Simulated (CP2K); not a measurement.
# Near-edge X-ray absorption of 3-ethynylthiophene by TDDFT

Where do the core excitations of 3-ethynylthiophene lie (S L₂,₃ edge), and which settings decide that?

Calculated with CP2K 2026.2; linear-response TDDFT with core-valence separation, all-electron GAPW.

**1. Set-up**

Bond lengths: C1–C2 1.201 Å, C2–C3 1.429 Å, C3–C4 1.424 Å, C4–C5 1.378 Å, C5–S6 1.712 Å, C3–C7 1.377 Å, S6–C7 1.713 Å, C1–H8 1.065 Å, C4–H9 1.083 Å, C5–H10 1.081 Å, C7–H11 1.081 Å. Angles: C1–C2–C3 179.9°, C2–C1–H8 180.0°, C2–C3–C4 124.9°, C2–C3–C7 123.0°, C4–C3–C7 112.1°, C3–C4–C5 112.0°, C3–C4–H9 124.7°, C5–C4–H9 123.2°, C4–C5–S6 112.0°, C4–C5–H10 127.8°, S6–C5–H10 120.1°, C5–S6–C7 91.8°, C3–C7–S6 112.0°, C3–C7–H11 128.0°.

**2. Relaxing the start structure**

The start structure is a rough guess, built from the bonding pattern.

run.inp

```
&GLOBAL
  PROJECT mol
  RUN_TYPE GEO_OPT
  PRINT_LEVEL LOW
  PREFERRED_DIAG_LIBRARY SCALAPACK
&END GLOBAL
&MOTION
  &GEO_OPT
    OPTIMIZER BFGS
    MAX_ITER 60
    MAX_FORCE 6.0E-4
    MAX_DR 6.0E-3
    RMS_DR 3.0E-3
  &END GEO_OPT
&END MOTION
&FORCE_EVAL
  &DFT
    BASIS_SET_FILE_NAME BASIS_MOLOPT_UZH
    POTENTIAL_FILE_NAME POTENTIAL_UZH
    CHARGE 0
    &MGRID
      CUTOFF 320
      REL_CUTOFF 40
    &END MGRID
    &SCF
      EPS_SCF 1.0E-6
      MAX_SCF 60
    &END SCF
    &XC
      &XC_FUNCTIONAL PBE
      &END XC_FUNCTIONAL
    &END XC
  &END DFT
  &SUBSYS
    &CELL
      ABC 13 13 13
      PERIODIC XYZ
    &END CELL
    &TOPOLOGY
      &CENTER_COORDINATES
      &END CENTER_COORDINATES
    &END TOPOLOGY
    &COORD
      C     2.166100    1.121000   -1.448300
      C     1.256700    0.691600   -0.792600
      C     0.173800    0.179100   -0.013300
      C    -0.603200   -0.965600   -0.351100
      C    -1.579500   -1.223400    0.587300
      S    -1.555600   -0.087800    1.868100
      C    -0.236700    0.753100    1.169200
      H     2.972800    1.501900   -2.029800
      H    -0.456600   -1.571900   -1.236600
      H    -2.306900   -2.023600    0.584400
      H     0.169100    1.625600    1.662700
    &END COORD
    &KIND C
      BASIS_SET TZV2P-MOLOPT-PBE-GTH-q4
      POTENTIAL GTH-PBE-q4
    &END KIND
    &KIND S
      BASIS_SET TZV2P-MOLOPT-PBE-GTH-q6
      POTENTIAL GTH-PBE-q6
    &END KIND
    &KIND H
      BASIS_SET TZV2P-MOLOPT-PBE-GTH-q1
      POTENTIAL GTH-PBE-q1
    &END KIND
  &END SUBSYS
&END FORCE_EVAL
```

Command:

```bash
$ OMP_NUM_THREADS=2 cp2k.psmp -i run.inp -o run.out
```

Numbers of over 12 decimals in the logs are rounded to 6 here.

The program printed:

```text
 [... set-up and first SCF ...]
    22 DIIS/Diag.  0.12E-05    1.4     0.00000080       -46.6181413301 -2.77E-13
  *** SCF run converged in    22 steps ***
  Electronic density on regular grids:        -34.0000000000        0.0000000000
  Core density on regular grids:               33.9999999971       -0.0000000029
  Total charge density on r-space grids:       -0.0000000029
  Total charge density g-space grids:          -0.0000000029
  Overlap energy of the core charge distribution:               1.79166e-05
[...]
Total charge density on r-space grids:       -0.0000000028
  Total charge density g-space grids:          -0.0000000028
  Overlap energy of the core charge distribution:               1.37311e-05
  Self energy of the core charge distribution:               -109.788448
  Core Hamiltonian energy:                                     32.151053
  Hartree energy:                                              45.012905
  Exchange-correlation energy:                                -13.994494
  Total energy:                                               -46.618970
 ENERGY| Total FORCE_EVAL ( QS ) energy [hartree]            -46.618970
```

It took 2.3 min on 2 threads of Arm Neoverse V1, shared host; peak memory 1.2 GiB; 4 min of CPU time.

The optimisation converged. Bond lengths (Å): C1–C2 1.215, C2–C3 1.420, C3–C4 1.436, C3–C7 1.390, C4–C5 1.372, C5–S6 1.720, S6–C7 1.710, C–H 1.069 to 1.087.

**3. S L₂,₃ edge, PBEh(45%), aug-cc-pVDZ**

One atom of each bonding pattern is excited: S6 (bonded to 2 C).

run.inp

```
&GLOBAL
  PROJECT mol
  RUN_TYPE ENERGY
  PRINT_LEVEL LOW
  PREFERRED_DIAG_LIBRARY SCALAPACK
&END GLOBAL
&FORCE_EVAL
  &DFT
    BASIS_SET_FILE_NAME EMSL_BASIS_SETS
    POTENTIAL_FILE_NAME POTENTIAL
    AUTO_BASIS RI_XAS MEDIUM
    CHARGE 0
    &MGRID
      CUTOFF 300
      REL_CUTOFF 50
      NGRIDS 5
    &END MGRID
    &QS
      METHOD GAPW
    &END QS
    &POISSON
      PERIODIC NONE
      PSOLVER WAVELET
    &END POISSON
    &SCF
      SCF_GUESS ATOMIC
      EPS_SCF 1.0E-07
      MAX_SCF 60
    &END SCF
    &RELATIVISTIC
      METHOD ZORA
      ZORA_TYPE MP
      TRANSFORMATION ATOM
    &END RELATIVISTIC
    &XC
      &XC_FUNCTIONAL
        &HYB_GGA_XC_PBEH
          _BETA 0.45
        &END HYB_GGA_XC_PBEH
      &END XC_FUNCTIONAL
      &HF
        FRACTION 0.45
        &MEMORY
          MAX_MEMORY 4800
        &END MEMORY
      &END HF
    &END XC
    &XAS_TDP
      &DONOR_STATES
        DEFINE_EXCITED BY_INDEX
        ATOM_LIST 6
        STATE_TYPES 2p
        N_SEARCH 11
        LOCALIZE
      &END DONOR_STATES
      TAMM_DANCOFF T
      N_EXCITED 16
      EXCITATIONS RCS_SINGLET
      EXCITATIONS RCS_TRIPLET
      SOC
      GRID S 150 200
      &KERNEL
        RI_REGION 3
        &XC_FUNCTIONAL
          &HYB_GGA_XC_PBEH
            _BETA 0.45
          &END HYB_GGA_XC_PBEH
        &END XC_FUNCTIONAL
        &EXACT_EXCHANGE
          FRACTION 0.45
        &END EXACT_EXCHANGE
      &END KERNEL
    &END XAS_TDP
    &LOCALIZE
    &END LOCALIZE
  &END DFT
  &SUBSYS
    &CELL
      ABC 14 14 14
      PERIODIC NONE
    &END CELL
    &TOPOLOGY
      &CENTER_COORDINATES
      &END CENTER_COORDINATES
    &END TOPOLOGY
    &COORD
      C     2.169808    1.122454   -1.456856
      C     1.248801    0.686993   -0.794132
      C     0.176414    0.183662   -0.010996
      C    -0.609270   -0.970057   -0.347066
      C    -1.582776   -1.232271    0.583616
      S    -1.556617   -0.090461    1.869040
      C    -0.241055    0.759030    1.182978
      H     2.981948    1.505402   -2.037811
      H    -0.446577   -1.566254   -1.241498
      H    -2.314795   -2.033960    0.583555
      H     0.174119    1.635461    1.669169
    &END COORD
    &KIND C
      BASIS_SET aug-cc-pVDZ
      POTENTIAL ALL
    &END KIND
    &KIND S
      BASIS_SET aug-cc-pVDZ
      POTENTIAL ALL
    &END KIND
    &KIND H
      BASIS_SET aug-cc-pVDZ
      POTENTIAL ALL
    &END KIND
  &END SUBSYS
&END FORCE_EVAL
```

The program printed:

```text
[banner, memory and clock lines left out]
 [... set-up lines ...]
 [... banner ...]
 TOTAL NUMBERS AND MAXIMUM NUMBERS
  Total number of            - Atomic kinds:                                   3
                             - Atoms:                                         11
                             - Shell sets:                                    76
                             - Shells:                                        85
                             - Primitive Cartesian functions:                154
                             - Cartesian basis functions:                    215
                             - Spherical basis functions:                    201
  Maximum angular momentum of the orbital basis functions:                     2
 SCF PARAMETERS         Density guess:                                    ATOMIC
                        max_scf:                                              60
                        max_scf_history:                                       0
                        max_diis:                                              4
                        eps_scf:                                        1.00E-07
                        eps_scf_history:                                0.00E+00
                        eps_diis:                                       1.00E-01
                        eps_eigval:                                     1.00E-05
                        level_shift [a.u.]:                             0.000000
                        Mixing method:                           DIRECT_P_MIXING
                        No outer SCF
 Extrapolation method: initial_guess
 Number of electrons:                                                         56
 Number of occupied orbitals:                                                 28
 Number of molecular orbitals:                                                28
 Number of orbital functions:                                                201
 Number of independent orbital functions:                                    201
 SCF WAVEFUNCTION OPTIMIZATION
  Step     Update method      Time    Convergence         Total energy    Change
     1 P_Mix/Diag. 0.40E+00   21.1     5.33866629      -632.5664092726 -6.33E+02
     2 P_Mix/Diag. 0.40E+00    3.9     3.00794759      -631.4944388479  1.07E+00
     3 P_Mix/Diag. 0.40E+00    3.9     1.76516750      -630.9966308181  4.98E-01
     4 P_Mix/Diag. 0.40E+00    3.9     1.10702311      -630.7528726861  2.44E-01
     5 P_Mix/Diag. 0.40E+00    3.9     0.70131787      -630.6270518047  1.26E-01
     6 P_Mix/Diag. 0.40E+00    4.0     0.45056390      -630.5591492125  6.79E-02
     7 P_Mix/Diag. 0.40E+00    4.1     0.29114137      -630.5212352940  3.79E-02
     8 P_Mix/Diag. 0.40E+00    4.0     0.18895525      -630.4995458354  2.17E-02
     9 P_Mix/Diag. 0.40E+00    4.1     0.12300131      -630.4869313719  1.26E-02
    10 P_Mix/Diag. 0.40E+00    4.1     0.08026529      -630.4795144385  7.42E-03
    11 DIIS/Diag.  0.44E-03    4.1     0.06132405      -630.4751225208  4.39E-03
    12 DIIS/Diag.  0.27E-04    4.1     0.00018492      -630.4686284526  6.49E-03
    13 DIIS/Diag.  0.98E-05    4.0     0.00005029      -630.4686284575 -4.83E-09
    14 DIIS/Diag.  0.19E-04    4.0     0.00004095      -630.4686284578 -2.98E-10
    15 DIIS/Diag.  0.54E-05    4.0     0.00000386      -630.4686284580 -2.73E-10
    16 DIIS/Diag.  0.50E-06    3.9     0.00000182      -630.4686284580 -2.58E-11
    17 DIIS/Diag.  0.11E-06    3.9     0.00000043      -630.4686284580 -1.02E-12
    18 DIIS/Diag.  0.65E-07    3.9     0.00000012      -630.4686284580 -1.14E-13
    19 DIIS/Diag.  0.32E-07    4.0     0.00000004      -630.4686284580  4.55E-13
  *** SCF run converged in    19 steps ***
  Electronic density on regular grids:        -37.9075578337       18.0924421663
  Core density on regular grids:               56.0000000000       -0.0000000000
  Hard and soft densities (Lebedev):         -278.0124791006     -259.9200374672
  Total Rho_soft + Rho1_hard - Rho1_soft      -55.9999994671
  Total charge density (r-space):               0.0000005329
  Total Rho_soft + Rho0_soft (g-space):         0.0000006426
  Overlap energy of the core charge distribution:               5.99012e-05
  Self energy of the core charge distribution:               -352.261868
  Core Hamiltonian energy:                                   -272.396760
  Hartree energy:                                             119.564210
  Exchange-correlation energy:                                -10.242355
  Hartree-Fock Exchange energy:                               -25.857444
  GAPW| Exc from hard and soft atomic rho1:                   -23.179415
  GAPW| local Eh = 1 center integrals:                        -66.095055
  Total energy:                                              -630.468628
  !===========================================================================!
  !                              XAS TDP                                      !
  !    Starting TDDFPT driven X-rays absorption spectroscopy calculations     !
  !===========================================================================!
  # Create and initialize the XAS_TDP environment
 LOCALIZE| The spread relative to a set of orbitals is computed
 LOCALIZE| Orbitals to be localized: Those with index between          1 and       11
 LOCALIZE| Spread defined by the Berry phase operator
 LOCALIZE| Optimal unitary transformation generated by Jacobi algorithm
  XAS_TDP| Reference calculation: Restricted Closed-Shell Kohn-Sham
  XAS_TDP| Tamm-Dancoff Approximation (TDA): On
  XAS_TDP| Transition Dipole Representation: VELOCITY
  XAS_TDP| EPS_PGF_XAS: 1.0E-05 (= EPS_PGF_ORB)
  XAS_TDP| EPS_FILTER: 1.0E-10
  XAS_TDP| Radial Grid(s) Info: Kind,  na,  nr
                                   S, 150, 200
  XAS_TDP| RI Region's Radius:  3.00 Ang
  XAS_TDP| XC Kernel Functional(s) used for the kernel:
 [... set-up lines ...]
  XAS_TDP| Exact Exchange Kernel: Yes
  EXACT_EXCHANGE| Scale: 0.450
  EXACT_EXCHANGE| Potential : Coulomb
  EXACT_EXCHANGE| EPS_SCREENING: 1.0E-08
  XAS_TDP| Overlap matrix occupation:  1.00
  # Localizing core orbitals for better identification
    Spread Functional     sum_in -w_i ln(|z_in|^2)    sum_in w_i(1-|z_in|^2)
                          sum_in w_i(1-|z_in|^2)/n
    Initial Spread (Berry) :                 1.8703996757        1.8666541768
                                             0.1696958343
    Localization by iterative Jacobi rotation
    Localization  for spin   1 converged in   5843 iterations
    Spread Functional     sum_in -w_i ln(|z_in|^2)    sum_in w_i(1-|z_in|^2)
                          sum_in w_i(1-|z_in|^2)/n
    Total Spread (Berry) :                   1.3989417469        1.3969002059
                                             0.1269909278
  # Diagonalize localized MOs wrt the KS matrix in the subspace of each excited
    atom for better donor state identification.
  # Assign the relevant subset of the   11  lowest energy MOs to excited atoms
                    Associated    Associated        Distance to   MO spread (Ang^2)
  Spin  MO index    atom index     atom kind    MO center (Ang)   -w_i ln(|z_ij|^2)
     1         1             6             S          4.821E-06           3.563E-03
     1         8             6             S          1.973E-03           7.640E-02
     1         9             6             S          9.146E-05           6.825E-02
     1        10             6             S          1.869E-03           6.819E-02
     1        11             6             S          3.959E-05           6.807E-02
  # Integrating the xc kernel on the atomic grids ...
      Excited atom, natoms in RI_REGION:
                 6                    7
  # Computing the RI 3-center Coulomb integrals ...
  # Computing the RI 3-center Exchange integrals for batch    1(/   1) of 1 atoms of kind: S
  # Start of calculations for donor state of type 2p for atom   6 of kind S
    The following localized MO(s) have been associated with the donor state(s)
    based on the overlap with the components of a minimal STO basis:
                                             Spin   MO index     overlap(sum)
                                                1          9          1.71768
                                                1         10          1.58084
                                                1         11          1.49780
    The next best overlap for spin 1 is 0.01340 for MO with index    8
    Mulliken population analysis retricted to the associated MO(s) yields:
                                                  Spin  MO index     charge
                                                     1         9      1.003
                                                     1        10      1.002
                                                     1        11      1.000
    Calculations done:
    First singlet XAS excitation energy (eV):                164.667905
    First triplet XAS excitation energy (eV):                164.415172
    First SOC XAS excitation energy (eV):                    164.096779
  !===========================================================================!
  !     End of TDDFPT driven X-rays absorption spectroscopy calculations      !
  !===========================================================================!
 ENERGY| Total FORCE_EVAL ( QS ) energy [hartree]           -630.468628
```

Elapsed: 1.7 min, on 2 threads; peak memory 2.3 GiB.

201 basis functions. The leading line of an atom is its first one with 35 % of the strongest within 2.5 eV of its lowest line over the strength cut. The first lines with a strength over 0.0003, states within 0.01 eV together:

| atom | energy (eV) | states | strength, one atom |
| --- | --- | --- | --- |
| S6 (bonded to 2 C) | 164.28 | 1 | 0.0003 |
|  | 164.62 | 1 | 0.0022 |
|  | 164.92 | 1 | 0.0019 |
|  | 165.69 | 2 | 0.0017 |
|  | 166.03 | 1 | 0.0042 |
|  | 166.55 | 1 | 0.0009 |
|  | 166.67 | 1 | 0.0066 |

Broadened with Gaussians of full width 0.5 eV, alike atoms added (oscillator strength per eV; rows of zeros left out):

| E (eV) | sum |
| --- | --- |
| 164.00 | 0.001 |
| 164.25 | 0.002 |
| 164.50 | 0.005 |
| 164.75 | 0.006 |
| 165.00 | 0.004 |
| 165.25 | 0.002 |
| 165.50 | 0.003 |
| 165.75 | 0.007 |
| 166.00 | 0.009 |
| 166.25 | 0.008 |
| 166.50 | 0.018 |
| 166.75 | 0.025 |
| 167.00 | 0.012 |
| 167.25 | 0.003 |
| 167.50 | 0.007 |
| 167.75 | 0.018 |
| 168.00 | 0.017 |
| 168.25 | 0.008 |
| 168.50 | 0.003 |
| 168.75 | 0.004 |
| 169.00 | 0.004 |
| 169.25 | 0.004 |
| 169.50 | 0.003 |
| 169.75 | 0.002 |
| 170.00 | 0.002 |
| 170.25 | 0.001 |
| 170.50 | 0.001 |

**4. GW2X correction, S L₂,₃ edge**

Changed: GW2X switched on. The orbitals of the earlier run with this functional and basis are copied in, so most of the SCF is skipped.

run.inp: that of step 3 with these lines changed.

```diff
@@ -25,3 +25,3 @@
     &SCF
-      SCF_GUESS ATOMIC
+      SCF_GUESS RESTART
       EPS_SCF 1.0E-07
@@ -72,2 +72,4 @@
       &END KERNEL
+      &GW2X
+      &END GW2X
     &END XAS_TDP
```

The program printed:

```text
 [... SCF ...]
 Total energy:                                              -630.468628
 [...]
  # Start of calculations for donor state of type 2p for atom   6 of kind S
    The following localized MO(s) have been associated with the donor state(s)
    based on the overlap with the components of a minimal STO basis:
                                             Spin   MO index     overlap(sum)
                                                1          9          1.71768
                                                1         10          1.58084
                                                1         11          1.49780
    The next best overlap for spin 1 is 0.01340 for MO with index    8
    Mulliken population analysis retricted to the associated MO(s) yields:
                                                  Spin  MO index     charge
                                                     1         9      1.003
                                                     1        10      1.002
                                                     1        11      1.000
    - GW2X correction for donor MO with spin  1 and MO index    9:
                             iteration                convergence (eV)
                                     1                        9.107231
                                     2                        1.232832
                                     3                        0.009533
      Final GW2X shift for this donor MO (eV):   2.875822
    - GW2X correction for donor MO with spin  1 and MO index   10:
                             iteration                convergence (eV)
                                     1                        9.115288
[...]
Final GW2X shift for this donor MO (eV):   2.937334
    - GW2X correction for donor MO with spin  1 and MO index   11:
                             iteration                convergence (eV)
[...]
2                        1.250852
                                     3                        0.009837
      Final GW2X shift for this donor MO (eV):   2.929217
    Calculations done:
    First singlet XAS excitation energy (eV):                167.604975
    First triplet XAS excitation energy (eV):                167.341332
    First SOC XAS excitation energy (eV):                    167.021893
    Ionization potentials for XPS (GW2X + SOC):              172.514755
                                                             171.461973
                                                             171.369068
  !===========================================================================!
  !     End of TDDFPT driven X-rays absorption spectroscopy calculations      !
  !===========================================================================!
 ENERGY| Total FORCE_EVAL ( QS ) energy [hartree]           -628.650400
```

It took 35 s on 2 threads; peak memory 2.5 GiB.

The closing ENERGY line (-628.650 Ha) differs from the SCF total energy (-630.469 Ha); it is printed after the GW2X step and isn't used here.

The lowest line over the strength cut lies at 167.18 eV, against 164.28 eV (PBEh(45%), aug-cc-pVDZ).

Core ionisation energies at this level: S6 171.37/171.46/172.51 eV; the 2p½ level lies 1.10 eV above the 2p3/2 pair.

(Continued in part 2 of 2.)

[Banner, clock and machine lines of the logs are left out without a mark of their own.]

[Logs are printed without paths, hosts, clocks, repeated set-up lines and the standing remarks that a program may print on its own settings, such as how far it seeks lower states.]

[Hosts, paths, dates, database ids (printed as entryN), source tags and the programs' standing remarks are cut or masked in the printed files.]
